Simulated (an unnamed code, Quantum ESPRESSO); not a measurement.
**BN (P6_3/mmc): third-order response**

Which lines does BN (P6_3/mmc) show in Raman and infrared spectra?

Program: Quantum ESPRESSO 8.0 development, patched. Level of theory: DFT LDA, scalar-relativistic, plane waves, PseudoDojo norm-conserving pseudopotentials. Results are calculated unless marked as measured.

The database entry behind the starting cell differs from later determinations by our own check (about 0.3 % short, minor phase), so it need not match the best structure at ambient conditions.

### 1. The starting structure

The structure is hexagonal, space group P6_3/mmc (No. 194). The conventional cell has a = 2.498 Å, b = 2.498 Å, c = 6.636 Å, α = 90.00°, β = 90.00°, γ = 120.00°. Nearest to B lie 3 N at 1.44 Å. Nearest to N lie 3 B at 1.44 Å. Farther neighbours and most contacts between anions are not listed.

Structure file:

```cif
data_structure
_symmetry_space_group_name_H-M 'P 1'
_symmetry_Int_Tables_number 1
_cell_length_a 2.4982
_cell_length_b 2.4982
_cell_length_c 6.6357
_cell_angle_alpha 90.000
_cell_angle_beta 90.000
_cell_angle_gamma 120.000
_cell_volume 35.87
loop_
_atom_site_label
_atom_site_type_symbol
_atom_site_fract_x
_atom_site_fract_y
_atom_site_fract_z
_atom_site_occupancy
B1 B 0.33333 0.66667 0.25000 1
B2 B 0.66667 0.33333 0.75000 1
N3 N 0.33333 0.66667 0.75000 1
N4 N 0.66667 0.33333 0.25000 1
```

### 2. A probe with smearing

Before anything dear is run, a loose run with smearing shows whether this is a metal and how far the cell is from rest.

File probe.in:

```
 &control
    calculation='scf',
    prefix='x',
    outdir='./tmp',
    pseudo_dir='./pseudo',
    tprnfor=.true.,
    tstress=.true.,
    verbosity='high',
 /
 &system
    ibrav=4,
    celldm(1)=4.72098939,
    celldm(3)=2.65614993,
    nat=4,
    ntyp=2,
    ecutwfc=72.0,
    occupations='smearing',
    smearing='gaussian',
    degauss=0.01,
 /
 &electrons
    conv_thr=1.0d-07,
    mixing_beta=0.7,
    electron_maxstep=100,
 /
ATOMIC_SPECIES
 B      10.8100  B.upf
 N      14.0070  N.upf
ATOMIC_POSITIONS crystal
 B      0.333333330   0.666666670   0.250000000
 B      0.666666670   0.333333330   0.750000000
 N      0.333333330   0.666666670   0.750000000
 N      0.666666670   0.333333330   0.250000000
K_POINTS automatic
 9 9 4 0 0 0
```

Launch:

```
OMP_NUM_THREADS=1 mpirun -n 4 pw.x -nk 4 -in probe.in > probe.out
```

The program printed:

```text
[banners, grids, parts of the stress and lines that vanish by symmetry left out]
Program PWSCF v.8.0dev
     bravais-lattice index     =            4
     lattice parameter (alat)  =       4.7210  a.u.
[...]
kinetic-energy cutoff     =      72.0000  Ry
     charge density cutoff     =     288.0000  Ry
     scf convergence threshold =      1.0E-07
[...]
Exchange-correlation= SLA-PW-NOGX-NOGC
                           (   1   4   0   0   0   0   0)
[...]
24 Sym. Ops., with inversion, found (12 have fractional translation)
[...]
(     0          1          0      )
                  (     0          0          1      )
[...]
(  0.0000000  1.0000000  0.0000000 )
                  (  0.0000000  0.0000000  1.0000000 )
[...]
(     0         -1          0      )       ( -0.0000000 )
[...]
c_bands: 1 eigenvalues not converged on the other pools
[...]
c_bands:  1 eigenvalues not converged
     c_bands:  2 eigenvalues not converged
     c_bands: 1 eigenvalues not converged on the other pools
[...]
End of self-consistent calculation
[...]
the Fermi energy is     6.8405 ev
!    total energy              =     -53.68448826 Ry
[...]
convergence has been achieved in   9 iterations
[...]
atom    1 type  1   force =     0.00000000    0.00000000    0.00000000
     atom    2 type  1   force =     0.00000000    0.00000000    0.00000000
     atom    3 type  2   force =     0.00000000    0.00000000   -0.00000000
     atom    4 type  2   force =    -0.00000000   -0.00000000    0.00000000
[...]
Total force =     0.000000     Total SCF correction =     0.000000
[...]
total   stress  (Ry/bohr**3)                   (kbar)     P=      -35.53
[...]
XML data file, charge density, pseudopotentials, collected wavefunctions

   JOB DONE.
```

Run time: 4 s. Hardware: 4 MPI ranks of Arm Neoverse V2, shared host; 15 s of CPU time.

Read from the output:

| Quantity | Value |
| --- | --- |
| volume per atom | 8.967 Å³ |
| pressure | -3.553 GPa |
| gap on the k-mesh | 4.258 eV |

A gap of 4.3 eV opens on this mesh, so the crystal is taken as an insulator; the start stands at -3.6 GPa.

### 3. Relaxation

Frequencies change by per cents with a per cent of volume, so the structure is first brought to rest at this level of theory.

File relax.in:

```
 &control
    calculation='vc-relax',
    prefix='x',
    outdir='./tmp',
    pseudo_dir='./pseudo',
    tprnfor=.true.,
    tstress=.true.,
    forc_conv_thr=2.0d-05,
    etot_conv_thr=1.0d-07,
    nstep=40,
 /
 &system
    ibrav=4,
    celldm(1)=4.72098939,
    celldm(3)=2.65614993,
    nat=4,
    ntyp=2,
    ecutwfc=72.0,
    occupations='fixed',
    nbnd=10,
 /
 &electrons
    conv_thr=1.0d-11,
    mixing_beta=0.7,
    electron_maxstep=100,
 /
 &ions
 /
 &cell
    press_conv_thr=0.2,
 /
ATOMIC_SPECIES
 B      10.8100  B.upf
 N      14.0070  N.upf
ATOMIC_POSITIONS crystal
 B      0.333333330   0.666666670   0.250000000
 B      0.666666670   0.333333330   0.750000000
 N      0.333333330   0.666666670   0.750000000
 N      0.666666670   0.333333330   0.250000000
K_POINTS automatic
 9 9 4 0 0 0
```

Launch:

```
OMP_NUM_THREADS=1 mpirun -n 4 pw.x -nk 4 -in relax.in > relax.out
```

The program printed:

```text
[banners, grids, parts of the stress and lines that vanish by symmetry left out]
[banner, memory and clock lines left out]
Program PWSCF v.8.0dev

[...]
kinetic-energy cutoff     =      72.0000  Ry
     charge density cutoff     =     288.0000  Ry
     scf convergence threshold =      1.0E-11
[...]
energy convergence thresh.=      1.0E-07
     force convergence thresh. =      2.0E-05
     press convergence thresh. =      2.0E-01
     Exchange-correlation= SLA-PW-NOGX-NOGC
                           (   1   4   0   0   0   0   0)
[...]
24 Sym. Ops., with inversion, found (12 have fractional translation)
[...]
number of k points=    36
[...]
End of self-consistent calculation
[...]
highest occupied, lowest unoccupied level (ev):     4.4935    8.7507
!    total energy              =     -53.68448830 Ry
[...]
convergence has been achieved in  19 iterations
[...]
atom    1 type  1   force =    -0.00000000    0.00000000   -0.00000000
     atom    2 type  1   force =     0.00000000    0.00000000    0.00000000
     atom    3 type  2   force =    -0.00000000   -0.00000000   -0.00000000
     atom    4 type  2   force =     0.00000000    0.00000000    0.00000000
     Total force =     0.000000     Total SCF correction =     0.000000
[...]
total   stress  (Ry/bohr**3)                   (kbar)     P=      -35.82
[...]
number of bfgs steps    =   0
[...]
CELL_PARAMETERS (alat=  4.72098939)
[...]
ATOMIC_POSITIONS (crystal)
B                0.3333333300        0.6666666700        0.2500000000
B                0.6666666700        0.3333333300        0.7500000000
N                0.3333333300        0.6666666700        0.7500000000
N                0.6666666700        0.3333333300        0.2500000000
[...]
New effective cutoffs (rho, wfc):  292.15   73.17
[...]
End of self-consistent calculation
[...]
highest occupied, lowest unoccupied level (ev):     4.6600    8.9571
!    total energy              =     -53.68459333 Ry
[...]
convergence has been achieved in  10 iterations
[...]
atom    1 type  1   force =     0.00000000    0.00000000    0.00000000
     atom    2 type  1   force =    -0.00000000   -0.00000000   -0.00000000
     atom    3 type  2   force =    -0.00000000    0.00000000    0.00000000
     atom    4 type  2   force =    -0.00000000    0.00000000    0.00000000
     Total force =     0.000000     Total SCF correction =     0.000000
[...]
total   stress  (Ry/bohr**3)                   (kbar)     P=       25.69
[...]
number of bfgs steps    =   1
[...]
CELL_PARAMETERS (alat=  4.72098939)
[...]
ATOMIC_POSITIONS (crystal)
[...]
New effective cutoffs (rho, wfc):  290.25   72.62
[...]
End of self-consistent calculation
[...]
highest occupied, lowest unoccupied level (ev):     4.6037    8.8800
!    total energy              =     -53.68488387 Ry
[...]
convergence has been achieved in  10 iterations
[...]
atom    1 type  1   force =    -0.00000000    0.00000000   -0.00000000
     atom    2 type  1   force =     0.00000000    0.00000000   -0.00000000
     atom    3 type  2   force =     0.00000000    0.00000000   -0.00000000
     atom    4 type  2   force =    -0.00000000    0.00000000    0.00000000
     Total force =     0.000000     Total SCF correction =     0.000000
[...]
total   stress  (Ry/bohr**3)                   (kbar)     P=       -3.01
[...]
number of bfgs steps    =   6
[...]
highest occupied, lowest unoccupied level (ev):     4.8238    9.0768
!    total energy              =     -53.68513210 Ry
[...]
convergence has been achieved in   9 iterations
[...]
Total force =     0.000000     Total SCF correction =     0.000000
[...]
total   stress  (Ry/bohr**3)                   (kbar)     P=       -1.73
[...]
number of bfgs steps    =   7
[...]
highest occupied, lowest unoccupied level (ev):     4.9376    9.1812
!    total energy              =     -53.68516089 Ry
[...]
convergence has been achieved in   9 iterations
[...]
Total force =     0.000000     Total SCF correction =     0.000000
[...]
total   stress  (Ry/bohr**3)                   (kbar)     P=        0.08
[...]
number of bfgs steps    =   8
[...]
New effective cutoffs (rho, wfc):  306.01   76.89
[...]
highest occupied, lowest unoccupied level (ev):     4.9302    9.1744
!    total energy              =     -53.68516102 Ry
[...]
convergence has been achieved in   6 iterations
[...]
Total force =     0.000000     Total SCF correction =     0.000000
[...]
total   stress  (Ry/bohr**3)                   (kbar)     P=       -0.01
[...]
number of bfgs steps    =   9
[...]
small trust_radius: resetting bfgs history
[...]
CELL_PARAMETERS (alat=  4.72098939)
[...]
ATOMIC_POSITIONS (crystal)
[...]
New effective cutoffs (rho, wfc):  306.01   76.89
[...]
End of self-consistent calculation
[...]
highest occupied, lowest unoccupied level (ev):     4.9302    9.1744
!    total energy              =     -53.68516102 Ry
[...]
convergence has been achieved in   3 iterations
[...]
atom    1 type  1   force =     0.00000000    0.00000000   -0.00000000
     atom    2 type  1   force =     0.00000000   -0.00000000    0.00000000
     atom    3 type  2   force =    -0.00000000    0.00000000    0.00000000
     atom    4 type  2   force =     0.00000000   -0.00000000   -0.00000000
     Total force =     0.000000     Total SCF correction =     0.000000
[...]
total   stress  (Ry/bohr**3)                   (kbar)     P=        0.00
[...]
bfgs converged in  11 scf cycles and  10 bfgs steps
[...]
End of BFGS Geometry Optimization
     Final enthalpy           =     -53.6851610236 Ry
     File ./tmp/x.bfgs deleted, as requested
[...]
CELL_PARAMETERS (alat=  4.72098939)
[...]
ATOMIC_POSITIONS (crystal)
[...]
N                0.3333333300        0.6666666700        0.7500000000
N                0.6666666700        0.3333333300        0.2500000000
[...]
Final scf calculation at the relaxed structure.
[...]
kinetic-energy cutoff     =      72.0000  Ry
     charge density cutoff     =     288.0000  Ry
     scf convergence threshold =      1.0E-13
[...]
press convergence thresh. =      2.0E-01
     Exchange-correlation= SLA-PW-NOGX-NOGC
                           (   1   4   0   0   0   0   0)
[...]
24 Sym. Ops., with inversion, found (12 have fractional translation)
[...]
number of k points=    36
[...]
End of self-consistent calculation
[...]
highest occupied, lowest unoccupied level (ev):     4.9303    9.1748
!    total energy              =     -53.68481360 Ry
[...]
convergence has been achieved in  23 iterations
[...]
atom    1 type  1   force =    -0.00000000   -0.00000000   -0.00000000
     atom    2 type  1   force =    -0.00000000   -0.00000000   -0.00000000
     atom    3 type  2   force =    -0.00000000   -0.00000000   -0.00000000
     atom    4 type  2   force =     0.00000000    0.00000000    0.00000000
     Total force =     0.000000     Total SCF correction =     0.000000
[...]
total   stress  (Ry/bohr**3)                   (kbar)     P=       -2.38
[...]
XML data file, charge density, pseudopotentials, collected wavefunctions
```

Wall time 30 s (4 MPI ranks).

Step by step:

```tsv
step	energy less that of the first step (eV)	largest force (eV/Å)	pressure (GPa)	volume (Å³)
1	0.0000	0.0000	-3.58	35.87
2	-0.0014	0.0000	2.57	35.21
3	-0.0054	0.0000	-0.31	35.44
4	-0.0059	0.0000	-0.43	35.38
5	-0.0064	0.0000	-0.43	35.31
6	-0.0070	0.0000	-0.38	35.18
7	-0.0079	0.0000	-0.30	35.00
8	-0.0088	0.0000	-0.17	34.73
9	-0.0092	0.0000	0.01	34.37
10	-0.0092	0.0000	0.00	34.39
11	-0.0092	0.0000	0.00	34.39
12	-0.0044	0.0000	-0.24	34.39
```

```tsv
conventional cell, symmetrised	before	after	change
a (Å)	2.498	2.488	-0.4 %
b (Å)	2.498	2.488	-0.4 %
c (Å)	6.636	6.415	-3.3 %
volume (Å³/atom)	8.97	8.60	-4.1 %
```

The relaxed structure:

```
B N
1.0
     2.48793    0.00000    0.00000
    -1.24396    2.15461    0.00000
     0.00000    0.00000    6.41536
B N
2 2
Direct
  0.33333 0.66667 0.25000
  0.66667 0.33333 0.75000
  0.33333 0.66667 0.75000
  0.66667 0.33333 0.25000
```

The last row of the table of steps is pw.x's closing run on a basis chosen anew for the final cell, so its energy can jump.

This step gave:

```
volume per atom   : 8.597 Å³
pressure          : -0.238 GPa
gap on the k-mesh : 4.244 eV
```

The volume changes by -4.1 % from the cell with which this run began.

(Continued in part 2 of 4.)

[Host names and launcher messages were left out of these logs when they were recorded.]

[Logs are printed without paths, hosts, clocks, repeated set-up lines and the standing remarks that a program may print on its own settings, such as how far it seeks lower states.]

[Hosts, paths, dates, database ids (printed as entryN), source tags and the programs' standing remarks are cut or masked in the printed files.]
